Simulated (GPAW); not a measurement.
## Ballistic transport through graphene, current along armchair, 4 cells wide; one C replaced by B, cheap and dear: GPAW, szp

GPAW 26.7.0; GPAW LCAO, PAW setups; Landauer transmission from Green's functions with principal layers (ASE), zero bias.

The second zeta is dropped, the polarisation orbitals stay.

run.py reads:

```python
import json
import numpy as np
from ase import Atoms
from ase.transport.calculators import TransportCalculator
from gpaw import GPAW, FermiDirac
from gpaw.lcao.tools import get_lcao_hamiltonian
from scipy.linalg import eigh

# The junction with lead layers at both ends, along the third cell vector
device = Atoms(
    ['C', 'C', 'C', 'C', 'C', 'C', 'C', 'C', 'C', 'C', 'C', 'C', 'C', 'C', 'C', 'C', 'C', 'C', 'C', 'C', 'C', 'C', 'C', 'C', 'C', 'C', 'C', 'C', 'C', 'C', 'C', 'C', 'C', 'C', 'C', 'C', 'C', 'C', 'C', 'C', 'C', 'C', 'C', 'C', 'C', 'C', 'C', 'C', 'C', 'C', 'C', 'C', 'C', 'C', 'C', 'C', 'C', 'B', 'C', 'C', 'C', 'C', 'C', 'C', 'C', 'C', 'C', 'C', 'C', 'C', 'C', 'C', 'C', 'C', 'C', 'C', 'C', 'C', 'C', 'C', 'C', 'C', 'C', 'C', 'C', 'C', 'C', 'C', 'C', 'C', 'C', 'C', 'C', 'C', 'C', 'C', 'C', 'C', 'C', 'C', 'C', 'C', 'C', 'C', 'C', 'C', 'C', 'C', 'C', 'C', 'C', 'C', 'C', 'C', 'C', 'C', 'C', 'C', 'C', 'C', 'C', 'C', 'C', 'C', 'C', 'C', 'C', 'C'],
    positions=[
        [0.00000, 6.00000, 0.35514],
        [2.46000, 6.00000, 0.35514],
        [4.92000, 6.00000, 0.35514],
        [7.38000, 6.00000, 0.35514],
        [0.00000, 6.00000, 1.77528],
        [2.46000, 6.00000, 1.77528],
        [4.92000, 6.00000, 1.77528],
        [7.38000, 6.00000, 1.77528],
        [1.23000, 6.00000, 2.48556],
        [3.69000, 6.00000, 2.48556],
        [6.15000, 6.00000, 2.48556],
        [8.61000, 6.00000, 2.48556],
        [1.23000, 6.00000, 3.90570],
        [3.69000, 6.00000, 3.90570],
        [6.15000, 6.00000, 3.90570],
        [8.61000, 6.00000, 3.90570],
        [0.00000, 6.00000, 4.61599],
        [2.46000, 6.00000, 4.61599],
        [4.92000, 6.00000, 4.61599],
        [7.38000, 6.00000, 4.61599],
        [0.00000, 6.00000, 6.03613],
        [2.46000, 6.00000, 6.03613],
        [4.92000, 6.00000, 6.03613],
        [7.38000, 6.00000, 6.03613],
        [1.23000, 6.00000, 6.74641],
        [3.69000, 6.00000, 6.74641],
        [6.15000, 6.00000, 6.74641],
        [8.61000, 6.00000, 6.74641],
        [1.23000, 6.00000, 8.16655],
        [3.69000, 6.00000, 8.16655],
[... 92 atom lines left out ...]
        [6.15000, 6.00000, 32.31148],
        [8.61000, 6.00000, 32.31148],
        [1.23000, 6.00000, 33.73162],
        [3.69000, 6.00000, 33.73162],
        [6.15000, 6.00000, 33.73162],
        [8.61000, 6.00000, 33.73162]],
    cell=[[9.84, 0.0, 0.0], [0.0, 12.0, 0.0], [0.0, 0.0, 34.08676]],
    pbc=True)

# One principal layer of the lead: the first 32 atoms of the device
lead = Atoms(
    ['C', 'C', 'C', 'C', 'C', 'C', 'C', 'C', 'C', 'C', 'C', 'C', 'C', 'C', 'C', 'C', 'C', 'C', 'C', 'C', 'C', 'C', 'C', 'C', 'C', 'C', 'C', 'C', 'C', 'C', 'C', 'C'],
    positions=[
        [0.00000, 6.00000, 0.35514],
        [2.46000, 6.00000, 0.35514],
        [4.92000, 6.00000, 0.35514],
        [7.38000, 6.00000, 0.35514],
        [0.00000, 6.00000, 1.77528],
        [2.46000, 6.00000, 1.77528],
        [4.92000, 6.00000, 1.77528],
        [7.38000, 6.00000, 1.77528],
        [1.23000, 6.00000, 2.48556],
        [3.69000, 6.00000, 2.48556],
        [6.15000, 6.00000, 2.48556],
        [8.61000, 6.00000, 2.48556],
        [1.23000, 6.00000, 3.90570],
        [3.69000, 6.00000, 3.90570],
        [6.15000, 6.00000, 3.90570],
        [8.61000, 6.00000, 3.90570],
        [0.00000, 6.00000, 4.61599],
        [2.46000, 6.00000, 4.61599],
        [4.92000, 6.00000, 4.61599],
        [7.38000, 6.00000, 4.61599],
        [0.00000, 6.00000, 6.03613],
        [2.46000, 6.00000, 6.03613],
        [4.92000, 6.00000, 6.03613],
        [7.38000, 6.00000, 6.03613],
        [1.23000, 6.00000, 6.74641],
        [3.69000, 6.00000, 6.74641],
        [6.15000, 6.00000, 6.74641],
        [8.61000, 6.00000, 6.74641],
        [1.23000, 6.00000, 8.16655],
        [3.69000, 6.00000, 8.16655],
        [6.15000, 6.00000, 8.16655],
        [8.61000, 6.00000, 8.16655]],
    cell=[[9.84, 0.0, 0.0], [0.0, 12.0, 0.0], [0.0, 0.0, 8.52169]],
    pbc=True)

settings = dict(mode='lcao', basis='szp(dzp)', xc='PBE', h=0.2,
                occupations=FermiDirac(0.1), maxiter=250,
                mixer=dict(beta=0.05, nmaxold=8, weight=100.0),
                convergence=dict(density=0.0001))
energies = np.arange(-1.5, 1.5 + 1e-9, 0.075)
eta = 0.001
n1, n2 = 12, 1
# k and -k transmit alike, so half of the mesh across the current serves
mesh = [(i, j) for i in range(n1) for j in range(n2) if (i, j) <= (-i % n1, -j % n2)]
weights = np.array([1 if (i, j) == (-i % n1, -j % n2) else 2 for i, j in mesh]) / (n1 * n2)

# [... helper functions left out ...]
fermi_lead = ground_state(lead, (5, 1, 8), 'lead.txt')
fermi_device = ground_state(device, (5, 1, 2), 'device.txt')
# [... loop over the mesh left out, but for ...]
        # Shift the lead onto the potential of the device's first layer
        shift = ((H[:, 0, 0] - H0[:, 0, 0]) / S0[0, 0]).real.mean()
# [...]
kT = 8.617333e-5 * 300
bias = [0.1, 0.2, 0.5, 1.0, 1.5, 2.0]
# [... integrals and printing left out ...]
```

On the command line:

```bash
$ OMP_NUM_THREADS=1 OPENBLAS_NUM_THREADS=1 python run.py
```

Before running it: what should come out for the conductance; and current through one cell, from the zero-bias transmission against bias?

Current over bias at the lowest bias computed gives the conductance there: 12.2 μS, or 0.157 G₀ with G₀ = 2e²/h = 77.5 μS.

Numbers from this step:

```yaml
conductance: 0.1562 G₀
largest_coupling_past_the_next_principal_layer: 3.70e-15 eV
largest_misfit_of_the_first_principal_layer: 0.1561 eV
shift_that_aligns_the_lead: 0.1509 eV
basis_functions_of_the_junction: 1152
basis_functions_of_a_principal_layer: 288
transmission_at_the_fermi_level_one_spin: 0.1541
```

One spin. Transmission, zone mean against energy, zero at the Fermi level:

energy (eV), transmission, zone mean and a bar:
```
    -1.50       1.69 #############################
    -1.43       1.75 ##############################
    -1.35       1.37 #######################
    -1.27       1.39 #######################
    -1.20       1.18 ###################
    -1.12       1.08 #################
    -1.05       0.99 ################
    -0.90       1.01 ################
    -0.82       0.97 ###############
    -0.75       0.79 ############
    -0.68       0.60 ########
    -0.60       0.53 #######
    -0.53       0.58 ########
    -0.45       0.48 ######
    -0.38       0.39 ####
    -0.30       0.31 ###
    -0.23       0.33 ###
    -0.15       0.26 ##
    -0.07       0.15 
     0.00       0.15 
     0.07       0.16 
     0.15       0.15 
     0.23       0.16 
     0.30       0.16 
     0.38       0.16 
     0.45       0.18 #
     0.53       0.24 ##
     0.60       0.29 ###
     0.68       0.32 ###
     0.75       0.37 ####
     0.82       0.42 #####
     0.90       0.47 ######
     1.05       0.58 ########
     1.12       0.64 #########
     1.20       0.70 ##########
     1.27       0.76 ############
     1.35       0.83 #############
     1.43       0.90 ##############
     1.50       0.97 ###############
```

Not self-consistent under bias; the bias window is split evenly. Current through one cell, from the zero-bias transmission against bias:

```csv
bias (V),"current through one cell, from the zero-bias transmission (μA)"
0.100,1.22
0.200,2.51
0.500,7.38
1.000,18.5
1.500,36.0
2.000,62.9
```

At the Fermi level; k in fractions of b1, b2. k resolved, by row:

```csv
k1,k2,weight,t
0,0,0.08333,7.26e-10
0.08333,0,0.1667,5.38e-9
0.1667,0,0.1667,3.91e-7
0.25,0,0.1667,1.87e-5
0.3333,0,0.1667,0.9245
0.4167,0,0.1667,6.33e-6
0.5,0,0.08333,1.02e-6
```

The run (GPAW, transmission, PBE, LCAO, BC127, 128 atoms, k-mesh 5×1×2, basis szp(dzp), transverse mesh 12×1) took 42 min on 1 thread of Arm Neoverse V1, shared host.

[Logs are printed without paths, hosts, clocks, repeated set-up lines and the standing remarks that a program may print on its own settings, such as how far it seeks lower states.]

[Hosts, paths, dates, database ids (printed as entryN), source tags and the programs' standing remarks are cut or masked in the printed files.]
